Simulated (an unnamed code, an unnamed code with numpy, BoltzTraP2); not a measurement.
**KBeBr3 (invented, started as perovskite): band edges, effective masses and transport**

Wanted: the gap, valleys, effective masses and constant-relaxation-time transport of KBeBr3 (invented, started as perovskite).

Program: the unnamed code. Level of theory: DFT LDA, scalar-relativistic, plane waves, PAW. Results are calculated unless marked as measured.

## 1. The structure

It takes space group Pm-3m (No. 221, cubic). Conventional cell: a = 4.820 Å, b = 4.820 Å, c = 4.820 Å, α = 90.00°, β = 90.00°, γ = 90.00°. K has 12 Br at 3.41 Å nearest. Nearest to Be lie 6 Br at 2.41 Å. Nearest to Br lie 2 Be at 2.41 Å and 4 K at 3.41 Å. Farther neighbours and most contacts between anions are not listed.

## 2. A first look on a coarse mesh

A coarse mesh with broad smearing shows cheaply whether there is a gap and how far the cell is from rest. The later settings follow from it.

input.yaml

```yaml
crystal:
  lattice:
    - [4.82, 0.0, 0.0]
    - [0.0, 4.82, 0.0]
    - [0.0, 0.0, 4.82]
  atoms:
    - { symbol: K, position: [0.0, 0.0, 0.0] }
    - { symbol: Be, position: [0.5, 0.5, 0.5] }
    - { symbol: Br, position: [0.5, 0.5, 0.0] }
    - { symbol: Br, position: [0.5, 0.0, 0.5] }
    - { symbol: Br, position: [0.0, 0.5, 0.5] }
kpoints:
  mp_grid: { grid: [4, 4, 4] }
hamiltonian:
  xc: lda
scf:
  occupations: { method: gaussian, width: 0.1 }
output:
  forces: true
  stress: true
  eigenvalues: true
```

Run with:

```bash
> dft run input.yaml --threads 4 --pin off --max-ram 9216MiB --backend cpu --events-out ev --progress --plain --runs-dir out
```

Then come: relaxation; tight relaxation; band mesh and path; effective masses; transport from the interpolated bands; boltzTraP2; transport again, with the gap or the interpolation changed.

**Question.** What will these runs give for the gap?

KBeBr3 (invented, started as perovskite) has an indirect gap of 1.07 eV at this level, from R to Γ, with conductivity masses of 0.3 mₑ (from the curvature) for electrons and 1.1 mₑ (thermal average) for holes. The conduction valley is nearly isotropic. The valence top is 3-fold degenerate, so holes have several branches whose masses depend on direction. Spin–orbit coupling, left out here, would split a branch off, which lowers the hole density of states and the p-type Seebeck coefficient.

* gap: 1.070 eV, indirect
* valence-band maximum: R
* conduction-band minimum: Γ
* electron masses (mₑ): 0.3, 0.3, 0.3
* hole masses along [100], from the top branch down (mₑ): 13.5, 0.455, 0.455
* hole masses along [111], from the top branch down (mₑ): 1.23, 0.547, 0.547
* Seebeck coefficient at 300 K, n-type 1e19 cm⁻³ (x, y, z): -156, -156, -156 µV/K
* Seebeck coefficient at 300 K, p-type 1e19 cm⁻³ (x, y, z): 467, 467, 467 µV/K

At 1e20 cm⁻³ and 300 K the power factor over τ is larger for holes, by a factor of 13; equal relaxation times are assumed, which favours heavy bands. At low doping and high temperature, carriers excited across this gap cut the Seebeck coefficient and raise the Lorenz number. BoltzTraP2 and the finer own interpolation differ by 0 µV/K in the median over 28 shared points, 6 at most. Between 1e17 and 1e18 cm⁻³ the Seebeck coefficient of holes falls by 198 µV/K, the (k/e) ln 10 = 198 µV/K a decade of a non-degenerate gas. Semilocal functionals usually give gaps that are too small, and light masses that are too light along with them. Spin–orbit coupling is left out, which can shift and split bands of the heavier elements. The structure was built on a prototype and is not known to exist; its stability against other structures was not tested. A zone-centre mode is imaginary: this structure is unstable and would distort.

Wall times in the study that this comes from, which may hold more runs than are used here (LDA, KBeBr3, 5 atoms), all on 4 threads of Arm Neoverse V2, shared host:

| program | run | k-mesh | cutoff | dense mesh | runs | wall time |
| --- | --- | --- | --- | --- | --- | --- |
| unnamed code | SCF | 4×4×4 | 420 eV | – | 1 | 0.55 s |
| unnamed code | cell relaxation | 6×6×6 | 420 eV | – | 2 | 2 to 3.8 s each |
| unnamed code | SCF, dense-mesh levels and bands, from a saved state | 6×6×6 | 420 eV | 10×10×10 | 1 | 3.4 s |
| unnamed code | SCF and states at listed k-points, from a saved state | 6×6×6 | 420 eV | – | 1 | 4.4 s |
| BoltzTraP2 | BoltzTraP2 interpolation and integration | – | – | 10×10×10 | 1 | 3.4 s |

[Launcher and loader lines and one remark on files are left out of these logs.]

[Logs are printed without paths, hosts, clocks, repeated set-up lines and the standing remarks that a program may print on its own settings, such as how far it seeks lower states.]

[Hosts, paths, dates, database ids (printed as entryN), source tags and the programs' standing remarks are cut or masked in the printed files.]
